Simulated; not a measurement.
# Cr(100) / 1 layer Al(100) / Cr(100): resistance against film thickness

Aim: what a thin film of another metal adds to the resistance, first Cr(100) / 1 layer Al(100) / Cr(100).

Main program and level: unnamed code; plane-wave DFT, PBE, PAW files; ballistic transport by layer matching (Landauer), zero bias; PAW set soft_1.

Most raw output is cut from this account.

## 1. The structure

The cell holds 14 atoms: 13 Cr and 1 Al. Cell: a = 2.884 Å, b = 2.884 Å, c = 20.739 Å, α = 90.0°, β = 90.0°, γ = 90.0°. It derives from Cr and Al. Regions: lead, 13 atoms (13 Cr); films, 1 atom (1 Al). The structure is stacked along c, and the current runs across the ab planes.

## 2. With 1 layer

The film is laid into the lead at the lead's in-plane lattice, and the cell closes on the lead's own image. The mesh across the current, 26×26, is finer than the density's, because channels open and close sharply across the zone. Energies from -1 to 1 eV in steps of 0.036 eV cover the slope of the Fermi function at 300 K, so the program can form a conductance.

input.yaml reads:

```yaml
crystal:
  lattice:
    - [2.8839, 0.0, 0.0]
    - [0.0, 2.8839, 0.0]
    - [0.0, 0.0, 20.7391953523]
  atoms:
    - { symbol: Cr, position: [0.0, 0.0, 0.0347638849] }
    - { symbol: Cr, position: [0.5, 0.5, 0.1042916547] }
    - { symbol: Cr, position: [0.0, 0.0, 0.1738194245] }
    - { symbol: Cr, position: [0.5, 0.5, 0.2433471943] }
    - { symbol: Cr, position: [0.0, 0.0, 0.312874964] }
    - { symbol: Cr, position: [0.5, 0.5, 0.3824027338] }
    - { symbol: Al, position: [0.0, 0.0, 0.4652361151] }
    - { symbol: Cr, position: [0.5, 0.5, 0.5480694964] }
    - { symbol: Cr, position: [0.0, 0.0, 0.6175972662] }
    - { symbol: Cr, position: [0.5, 0.5, 0.687125036] }
    - { symbol: Cr, position: [0.0, 0.0, 0.7566528057] }
    - { symbol: Cr, position: [0.5, 0.5, 0.8261805755] }
    - { symbol: Cr, position: [0.0, 0.0, 0.8957083453] }
    - { symbol: Cr, position: [0.5, 0.5, 0.9652361151] }
kpoints:
  mp_grid: { grid: [13, 13, 2] }
hamiltonian:
  xc: pbe
  pseudopotentials: { kind: paw, paw: { folder: soft_1 } }
scf:
  occupations: { method: fermi_dirac, width: 0.1 }
output:
  transmission: { leads: [[0, 1]], kmesh: [26, 26], e_range: [-1.0, 1.0], de: 0.036 }
  write_potential: true
  write_density: true
  volumetric_format: npy
  elf: true
```

Started as:

```
> dft run input.yaml --threads 4 --pin off --max-ram 8192MiB --backend cpu --events-out ev --progress --plain --runs-dir out
```

It took 3.2 min on 4 threads of Arm Neoverse V1, shared host; peak memory 1.2 GiB; 12 min of CPU time.

This run has no spin polarisation, although Cr can carry a moment.

Numbers from this step:

```
free energy                                                                : -44447.9271 eV
energy at zero smearing                                                    : -44447.7201 eV
Fermi energy                                                               : 17.45 eV
cell area                                                                  : 8.317 Å²
step of the lead's potential                                               : 5.9 meV
ballistic conductance of the lead                                          : 1.24e15 S/m²
estimated errors of the lead's conductance                                 : 0, 6.1, 0.8 % (band edges, k-mesh, distance from neutral)
lead conductance per cell                                                  : 1.327 G₀
conductance of the junction                                                : 1.10e14 S/m²
junction conductance per cell                                              : 0.1178 G₀
estimated errors of the junction's conductance                             : 0.4, 0, 10.7, 403.3, 0.5 % (energy step, band edges, k-mesh, leads' steps, distance from neutral)
area resistance that the stack adds (contact term taken off, spin by spin) : 8.303 fΩ m²
```

Per spin. The transmission, zone mean by energy, zero at the Fermi level:

energy (eV), transmission, zone mean and a bar from the least value:
```
   -1.000      0.594 ##############################
   -0.964      0.585 #############################
   -0.892      0.535 ##########################
   -0.856      0.521 #########################
   -0.784      0.484 #######################
   -0.748      0.460 ######################
   -0.676      0.435 ####################
   -0.640      0.406 ##################
   -0.568      0.364 ################
   -0.532      0.334 ##############
   -0.460      0.306 ############
   -0.424      0.283 ###########
   -0.352      0.265 ##########
   -0.316      0.244 ########
   -0.244      0.160 ###
   -0.208      0.148 ##
   -0.136      0.123 #
   -0.100      0.117 
   -0.028      0.116 
    0.008      0.116 
    0.044      0.124 #
    0.080      0.115 
    0.116      0.110 
    0.188      0.126 #
    0.224      0.121 #
    0.296      0.123 #
    0.332      0.122 #
    0.404      0.117 #
    0.440      0.109 
    0.512      0.118 #
    0.548      0.129 #
    0.620      0.136 ##
    0.656      0.141 ##
    0.728      0.156 ###
    0.764      0.155 ###
    0.836      0.159 ###
    0.872      0.181 ####
    0.908      0.190 #####
    0.944      0.170 ####
    0.980      0.176 ####
```

Per spin. The open channels, zone mean, lead by energy, zero at the Fermi level:

| energy (eV) | open channels, zone mean, lead |
| --- | --- |
| -1.000 | 2.23 |
| -0.928 | 2.04 |
| -0.856 | 1.63 |
| -0.784 | 1.5 |
| -0.712 | 1.39 |
| -0.676 | 1.39 |
| -0.604 | 1.31 |
| -0.532 | 1.26 |
| -0.460 | 1.29 |
| -0.388 | 1.18 |
| -0.316 | 1.22 |
| -0.244 | 1.26 |
| -0.172 | 1.26 |
| -0.100 | 1.26 |
| -0.028 | 1.32 |
| 0.008 | 1.32 |
| 0.080 | 1.38 |
| 0.152 | 1.47 |
| 0.224 | 1.57 |
| 0.296 | 1.76 |
| 0.368 | 1.97 |
| 0.440 | 2.10 |
| 0.512 | 2.28 |
| 0.584 | 2.41 |
| 0.656 | 2.55 |
| 0.692 | 2.57 |
| 0.764 | 2.69 |
| 0.836 | 2.80 |
| 0.908 | 2.70 |
| 0.980 | 2.55 |

Transmission over k1 and k2. At 0.0080 eV from the Fermi level.

Values, 12 rows by 16 columns, each cell a mean:
```
1.44 0.63 0.00 0.00 0.00 0.00 0.15 0.36 0.38 0.32 0.05 0.00 0.00 0.00 0.12 1.01
0.00 0.00 0.00 0.00 0.00 0.00 0.06 0.14 0.11 0.16 0.00 0.00 0.00 0.00 0.00 0.00
0.00 0.00 0.00 0.00 0.00 0.03 0.03 0.06 0.07 0.05 0.03 0.01 0.00 0.00 0.00 0.00
0.00 0.00 0.00 0.00 0.06 0.12 0.05 0.06 0.08 0.05 0.07 0.12 0.03 0.00 0.00 0.00
0.25 0.17 0.11 0.02 0.05 0.05 0.04 0.10 0.16 0.07 0.04 0.06 0.04 0.02 0.16 0.20
0.42 0.34 0.12 0.08 0.07 0.08 0.14 0.24 0.30 0.19 0.11 0.08 0.06 0.10 0.18 0.40
0.38 0.33 0.16 0.06 0.06 0.05 0.08 0.17 0.23 0.14 0.06 0.06 0.06 0.07 0.24 0.35
0.09 0.02 0.00 0.01 0.07 0.08 0.04 0.07 0.11 0.05 0.05 0.09 0.04 0.00 0.00 0.05
0.00 0.00 0.00 0.00 0.02 0.10 0.05 0.06 0.07 0.05 0.07 0.08 0.01 0.00 0.00 0.00
0.00 0.00 0.00 0.00 0.00 0.00 0.02 0.08 0.09 0.06 0.00 0.00 0.00 0.00 0.00 0.00
0.47 0.11 0.00 0.00 0.00 0.00 0.09 0.25 0.21 0.27 0.00 0.00 0.00 0.00 0.01 0.26
1.86 1.10 0.00 0.00 0.00 0.00 0.22 0.39 0.43 0.35 0.10 0.00 0.00 0.00 0.25 1.54
```
Columns: k1 (b1) from -0.5 to 0.462; rows upwards: k2 (b2) from -0.5 to 0.462.

Open channels over k1 and k2. At 0.0080 eV from the Fermi level.

Values, 12 rows by 16 columns, each cell a mean:
```
1.88 1.37 0.21 0.00 0.00 0.00 1.95 3.64 3.94 3.22 0.89 0.00 0.00 0.00 0.60 1.72
0.15 0.09 0.00 0.00 0.00 0.00 0.67 1.89 2.91 1.48 0.25 0.00 0.00 0.00 0.00 0.24
0.00 0.00 0.00 0.00 0.02 0.44 1.25 2.07 2.31 1.76 0.94 0.20 0.00 0.00 0.00 0.00
0.00 0.00 0.00 0.09 0.67 1.52 1.96 2.00 2.00 2.00 1.88 1.18 0.43 0.00 0.00 0.00
3.21 1.80 0.80 1.01 1.72 2.00 2.86 3.69 3.69 3.55 2.36 1.95 1.49 0.81 1.01 2.42
4.00 3.78 2.64 2.56 2.00 2.00 3.69 4.00 4.00 4.00 2.92 2.00 2.07 2.67 3.04 3.97
3.97 3.17 1.67 1.92 1.98 2.00 3.60 4.00 4.00 3.98 2.85 2.00 1.95 1.89 1.95 3.69
1.39 0.56 0.18 0.50 1.25 1.92 2.18 2.77 2.77 2.65 2.00 1.72 0.98 0.21 0.33 0.86
0.00 0.00 0.00 0.00 0.25 1.02 1.75 2.00 2.00 1.96 1.52 0.67 0.09 0.00 0.00 0.00
0.00 0.00 0.00 0.00 0.00 0.11 0.82 2.11 2.65 1.62 0.44 0.02 0.00 0.00 0.00 0.00
0.95 0.52 0.00 0.00 0.00 0.00 0.96 2.44 3.43 1.95 0.39 0.00 0.00 0.00 0.09 0.91
2.00 1.72 0.21 0.00 0.00 0.00 2.94 3.97 4.00 3.85 1.53 0.00 0.00 0.00 0.73 1.97
```
Columns: k1 (b1) from -0.5 to 0.462; rows upwards: k2 (b2) from -0.5 to 0.462.

Electrostatic potential energy in the ca plane at fractional y = 0.000, with atoms of Cr and Al within 0.2 Å of it. With pseudopotentials it is smooth inside the atoms' cores, unlike the true potential.

Values in eV, 5 rows by 16 columns, each cell a mean:
```
-12  15  -5  -9  16  -9  -6  18   8   8  17  -2 -12  15  -6  -9
  9  18  12  10  18  10  12  19  13  12  18  14   9  18  12  11
 17  18  18  18  18  18  18  18  18  17  18  18  17  18  18  18
 -1  17   6   2  18   3   6  18   9   8  18   9   0  17   5   3
-12  14  -7 -10  15 -10  -7  18   9  10  17  -4 -11  14  -8 -10
```
Columns run along c (16.0 Å, from fractional 0.04 to 0.81 of the cell; values clipped at the 3rd and 97th percentile), rows up along a (2.9 Å). Atoms in or near the plane, at fractional coordinates: Cr at (0.17, 0.00), Cr at (0.31, 0.00), Al at (0.47, 0.00), Cr at (0.62, 0.00), Cr at (0.76, 0.00).

Valence density in the ca plane at fractional y = 0.000, with atoms of Cr and Al within 0.2 Å of it. It is the smooth field of the valence electrons, not physical close to the nuclei.

Values in e/Å³, 5 rows by 16 columns, each cell a mean:
```
 7  0  4  5  0  5  4  0  0  0  0  3  6  0  4  5
 0  0  0  0  0  0  0  0  0  0  0  0  0  0  0  0
 0  0  0  0  0  0  0  0  0  0  0  0  0  0  0  0
 1  0  1  1  0  1  1  0  0  0  0  1  1  0  1  1
10  0  6  8  0  8  6  0  0  0  0  4 10  0  6  8
```
Columns run along c (16.0 Å, from fractional 0.04 to 0.81 of the cell), rows up along a (2.9 Å). Atoms in or near the plane, at fractional coordinates: Cr at (0.17, 0.00), Cr at (0.31, 0.00), Al at (0.47, 0.00), Cr at (0.62, 0.00), Cr at (0.76, 0.00).

ELF in the ca plane at fractional y = 0.000, with atoms of Cr and Al within 0.2 Å of it. It is the smooth field of the valence electrons, not physical close to the nuclei.

Ten even steps from '0' (0.06) to '9' (0.90), each cell a mean:
```
87213127862141378611465100155412687214127861
33134313331352233213456422465431333135313331
11344431113444211134445666654443111344421113
33444444344444433444445666654444433444443345
12444442224444321244445666654444212444442224
11235421112453111124456544565432111245321112
65224225652242256412455200365421565224225651
98313128972131389711465021156402797213138972
```
Columns run along c (16.0 Å, from fractional 0.04 to 0.81 of the cell), rows up along a (2.9 Å). Atoms in or near the plane, at fractional coordinates: Cr at (0.17, 0.00), Cr at (0.31, 0.00), Al at (0.47, 0.00), Cr at (0.62, 0.00), Cr at (0.76, 0.00).

The lead's potential steps by 5.9 meV from period to period, small in itself. The program estimates the junction's conductance to 11 % from the k-mesh, 0.5 % from the leads' distance from neutral and 403 % from their steps; more lead layers would test the latter.

By hand: 1/G − 1/G_lead = 1/0.1098 − 1/1.236 = 8.30 fΩ m² with G in 10¹⁵ S/m².

## 3. With 3 layers, k-mesh 13×13×1, film layers 3

The stack now holds 3 film layers; the k-mesh follows the cell, and the energies span -0.27 to 0.27 eV.

System of this step: Cr(100) / 3 layers Al(100) / Cr(100). The cell holds 16 atoms: 13 Cr and 3 Al. Cell: a = 2.884 Å, b = 2.884 Å, c = 24.727 Å, α = 90.0°, β = 90.0°, γ = 90.0°. It derives from Cr and Al. Regions: lead, 13 atoms (13 Cr); films, 3 atoms (3 Al). The structure is stacked along c, and the current runs across the ab planes.

input.yaml reads:

```yaml
crystal:
  lattice:
    - [2.8839, 0.0, 0.0]
    - [0.0, 2.8839, 0.0]
    - [0.0, 0.0, 24.726886057]
  atoms:
    - { symbol: Cr, position: [0.0, 0.0, 0.0291575332] }
    - { symbol: Cr, position: [0.5, 0.5, 0.0874725995] }
    - { symbol: Cr, position: [0.0, 0.0, 0.1457876658] }
    - { symbol: Cr, position: [0.5, 0.5, 0.2041027321] }
    - { symbol: Cr, position: [0.0, 0.0, 0.2624177984] }
    - { symbol: Cr, position: [0.5, 0.5, 0.3207328647] }
    - { symbol: Al, position: [0.0, 0.0, 0.3902077542] }
    - { symbol: Al, position: [0.5, 0.5, 0.4708424668] }
    - { symbol: Al, position: [0.0, 0.0, 0.5514771795] }
    - { symbol: Cr, position: [0.5, 0.5, 0.620952069] }
    - { symbol: Cr, position: [0.0, 0.0, 0.6792671353] }
    - { symbol: Cr, position: [0.5, 0.5, 0.7375822016] }
    - { symbol: Cr, position: [0.0, 0.0, 0.7958972679] }
    - { symbol: Cr, position: [0.5, 0.5, 0.8542123342] }
    - { symbol: Cr, position: [0.0, 0.0, 0.9125274005] }
    - { symbol: Cr, position: [0.5, 0.5, 0.9708424668] }
kpoints:
  mp_grid: { grid: [13, 13, 1] }
hamiltonian:
  xc: pbe
  pseudopotentials: { kind: paw, paw: { folder: soft_1 } }
scf:
  occupations: { method: fermi_dirac, width: 0.1 }
output:
  transmission:
    leads: [[0, 1]]
    kmesh: [26, 26]
    e_range: [-0.27, 0.27]
    de: 0.036
  write_potential: true
  write_density: true
  volumetric_format: npy
```

The job ended after 78 s (4 threads; peak memory 1.1 GiB; 4.6 min of CPU time).

This step gave:

```
free energy                                                                : -45522.7426 eV
energy at zero smearing                                                    : -45522.5252 eV
Fermi energy                                                               : 15.94 eV
step of the lead's potential                                               : 5.8 meV
estimated errors of the lead's conductance                                 : 0, 6.2, 0.6 % (band edges, k-mesh, distance from neutral)
lead conductance per cell                                                  : 1.330 G₀
conductance of the junction                                                : 3.85e14 S/m²
junction conductance per cell                                              : 0.4128 G₀
estimated errors of the junction's conductance                             : 0, 0.1, 9.9, 9.5, 0 % (energy step, band edges, k-mesh, leads' steps, distance from neutral)
area resistance that the stack adds (contact term taken off, spin by spin) : 1.793 fΩ m²
```

Per spin. Transmission, zone mean against energy, zero at the Fermi level:

| energy (eV) | transmission, zone mean |
| --- | --- |
| -0.270 | 0.368 |
| -0.234 | 0.395 |
| -0.198 | 0.399 |
| -0.162 | 0.399 |
| -0.126 | 0.425 |
| -0.090 | 0.423 |
| -0.054 | 0.408 |
| -0.018 | 0.408 |
| 0.018 | 0.423 |
| 0.054 | 0.421 |
| 0.090 | 0.391 |
| 0.126 | 0.360 |
| 0.162 | 0.361 |
| 0.198 | 0.323 |
| 0.234 | 0.292 |
| 0.270 | 0.289 |

The conductance of the junction is 3.8e14 S/m², 3.5 times the 1.1e14 S/m² of the last finished run.

## 4. With 5 layers, k-mesh 13×13×1, film layers 5

The stack now holds 5 film layers; the k-mesh follows the cell, and the energies span -0.27 to 0.27 eV.

System of this step: Cr(100) / 5 layers Al(100) / Cr(100). The cell holds 18 atoms: 13 Cr and 5 Al. Its edges and angles: a = 2.884 Å, b = 2.884 Å, c = 28.715 Å, α = 90.0°, β = 90.0°, γ = 90.0°. It derives from Cr and Al. Regions: lead, 13 atoms (13 Cr); films, 5 atoms (5 Al). The structure is stacked along c, and the current runs across the ab planes.

input.yaml, the sections that differ from step 3:

```yaml
crystal:
  lattice:
    - [2.8839, 0.0, 0.0]
    - [0.0, 2.8839, 0.0]
    - [0.0, 0.0, 28.7145767617]
  atoms:
    - { symbol: Cr, position: [0.0, 0.0, 0.0251083276] }
    - { symbol: Cr, position: [0.5, 0.5, 0.0753249828] }
    - { symbol: Cr, position: [0.0, 0.0, 0.125541638] }
    - { symbol: Cr, position: [0.5, 0.5, 0.1757582931] }
    - { symbol: Cr, position: [0.0, 0.0, 0.2259749483] }
    - { symbol: Cr, position: [0.5, 0.5, 0.2761916035] }
    - { symbol: Al, position: [0.0, 0.0, 0.3360182794] }
    - { symbol: Al, position: [0.5, 0.5, 0.4054549759] }
    - { symbol: Al, position: [0.0, 0.0, 0.4748916724] }
    - { symbol: Al, position: [0.5, 0.5, 0.5443283689] }
    - { symbol: Al, position: [0.0, 0.0, 0.6137650655] }
    - { symbol: Cr, position: [0.5, 0.5, 0.6735917413] }
    - { symbol: Cr, position: [0.0, 0.0, 0.7238083965] }
    - { symbol: Cr, position: [0.5, 0.5, 0.7740250517] }
    - { symbol: Cr, position: [0.0, 0.0, 0.8242417069] }
    - { symbol: Cr, position: [0.5, 0.5, 0.874458362] }
    - { symbol: Cr, position: [0.0, 0.0, 0.9246750172] }
    - { symbol: Cr, position: [0.5, 0.5, 0.9748916724] }
# kpoints, hamiltonian, scf, output: as in step 3
```

The job ended after 84 s (4 threads; peak memory 1.2 GiB).

Numbers from this step:

| Quantity | Value |
| --- | --- |
| free energy | -46597.9444 eV |
| energy at zero smearing | -46597.7344 eV |
| Fermi energy | 14.79 eV |
| step of the lead's potential | 4 meV |
| lead conductance per cell | 1.329 G₀ |
| conductance of the junction | 1.27e14 S/m² |
| junction conductance per cell | 0.1364 G₀ |
| estimated errors of the junction's conductance | 0.1, 0, 17.3, 38.9, 0.6 % (energy step, band edges, k-mesh, leads' steps, distance from neutral) |
| area resistance that the stack adds (contact term taken off, spin by spin) | 7.062 fΩ m² |

Per spin. Table of transmission, zone mean by energy, zero at the Fermi level:

| energy (eV) | transmission, zone mean |
| --- | --- |
| -0.270 | 0.227 |
| -0.234 | 0.220 |
| -0.198 | 0.214 |
| -0.162 | 0.178 |
| -0.126 | 0.169 |
| -0.090 | 0.148 |
| -0.054 | 0.137 |
| -0.018 | 0.136 |
| 0.018 | 0.136 |
| 0.054 | 0.134 |
| 0.090 | 0.135 |
| 0.126 | 0.130 |
| 0.162 | 0.137 |
| 0.198 | 0.146 |
| 0.234 | 0.149 |
| 0.270 | 0.151 |

The conductance of the junction is 1.3e14 S/m², 0.33 times the 3.8e14 S/m² of the last finished run.

## 5. With 7 layers, k-mesh 13×13×1, film layers 7

The stack now holds 7 film layers; the k-mesh follows the cell, and the energies span -0.27 to 0.27 eV.

System of this step: Cr(100) / 7 layers Al(100) / Cr(100). The cell holds 20 atoms: 13 Cr and 7 Al. Its edges and angles: a = 2.884 Å, b = 2.884 Å, c = 32.702 Å, α = 90.0°, β = 90.0°, γ = 90.0°. It derives from Cr and Al. Regions: lead, 13 atoms (13 Cr); films, 7 atoms (7 Al). The structure is stacked along c, and the current runs across the ab planes.

input.yaml, the sections that differ from step 4:

```yaml
crystal:
  lattice:
    - [2.8839, 0.0, 0.0]
    - [0.0, 2.8839, 0.0]
    - [0.0, 0.0, 32.7022674664]
  atoms:
    - { symbol: Cr, position: [0.0, 0.0, 0.0220466364] }
    - { symbol: Cr, position: [0.5, 0.5, 0.0661399092] }
    - { symbol: Cr, position: [0.0, 0.0, 0.110233182] }
    - { symbol: Cr, position: [0.5, 0.5, 0.1543264547] }
    - { symbol: Cr, position: [0.0, 0.0, 0.1984197275] }
    - { symbol: Cr, position: [0.5, 0.5, 0.2425130003] }
    - { symbol: Al, position: [0.0, 0.0, 0.2950444548] }
    - { symbol: Al, position: [0.5, 0.5, 0.3560140911] }
    - { symbol: Al, position: [0.0, 0.0, 0.4169837273] }
    - { symbol: Al, position: [0.5, 0.5, 0.4779533636] }
    - { symbol: Al, position: [0.0, 0.0, 0.5389229999] }
    - { symbol: Al, position: [0.5, 0.5, 0.5998926361] }
    - { symbol: Al, position: [0.0, 0.0, 0.6608622724] }
    - { symbol: Cr, position: [0.5, 0.5, 0.7133937269] }
    - { symbol: Cr, position: [0.0, 0.0, 0.7574869997] }
    - { symbol: Cr, position: [0.5, 0.5, 0.8015802725] }
    - { symbol: Cr, position: [0.0, 0.0, 0.8456735453] }
    - { symbol: Cr, position: [0.5, 0.5, 0.889766818] }
    - { symbol: Cr, position: [0.0, 0.0, 0.9338600908] }
    - { symbol: Cr, position: [0.5, 0.5, 0.9779533636] }
# kpoints, hamiltonian, scf, output: as in step 4
```

Wall time 96 s (4 threads); peak memory 1.4 GiB.

Numbers from this step:

```
free energy                                                                : -47672.9732 eV
energy at zero smearing                                                    : -47672.7515 eV
Fermi energy                                                               : 13.92 eV
step of the lead's potential                                               : 4.7 meV
estimated errors of the lead's conductance                                 : 0, 6.1, 0.8 % (band edges, k-mesh, distance from neutral)
lead conductance per cell                                                  : 1.327 G₀
conductance of the junction                                                : 1.16e14 S/m²
junction conductance per cell                                              : 0.1242 G₀
estimated errors of the junction's conductance                             : 0.5, 0, 26.5, 23.8, 2.5 % (energy step, band edges, k-mesh, leads' steps, distance from neutral)
area resistance that the stack adds (contact term taken off, spin by spin) : 7.837 fΩ m²
```

Per spin. The transmission, zone mean by energy, zero at the Fermi level:

| energy (eV) | transmission, zone mean |
| --- | --- |
| -0.270 | 0.201 |
| -0.234 | 0.205 |
| -0.198 | 0.173 |
| -0.162 | 0.153 |
| -0.126 | 0.155 |
| -0.090 | 0.140 |
| -0.054 | 0.140 |
| -0.018 | 0.123 |
| 0.018 | 0.119 |
| 0.054 | 0.113 |
| 0.090 | 0.117 |
| 0.126 | 0.109 |
| 0.162 | 0.140 |
| 0.198 | 0.134 |
| 0.234 | 0.126 |
| 0.270 | 0.113 |

The conductance of the junction is 1.2e14 S/m², 9.0 % under the 1.3e14 S/m² of the last finished run, within the error estimates, leads' steps apart, of 17 and 26 %.

[end of part 1 of 2]

[Logs are printed without paths, hosts, clocks, repeated set-up lines and the standing remarks that a program may print on its own settings, such as how far it seeks lower states.]

[Hosts, paths, dates, database ids (printed as entryN), source tags and the programs' standing remarks are cut or masked in the printed files.]
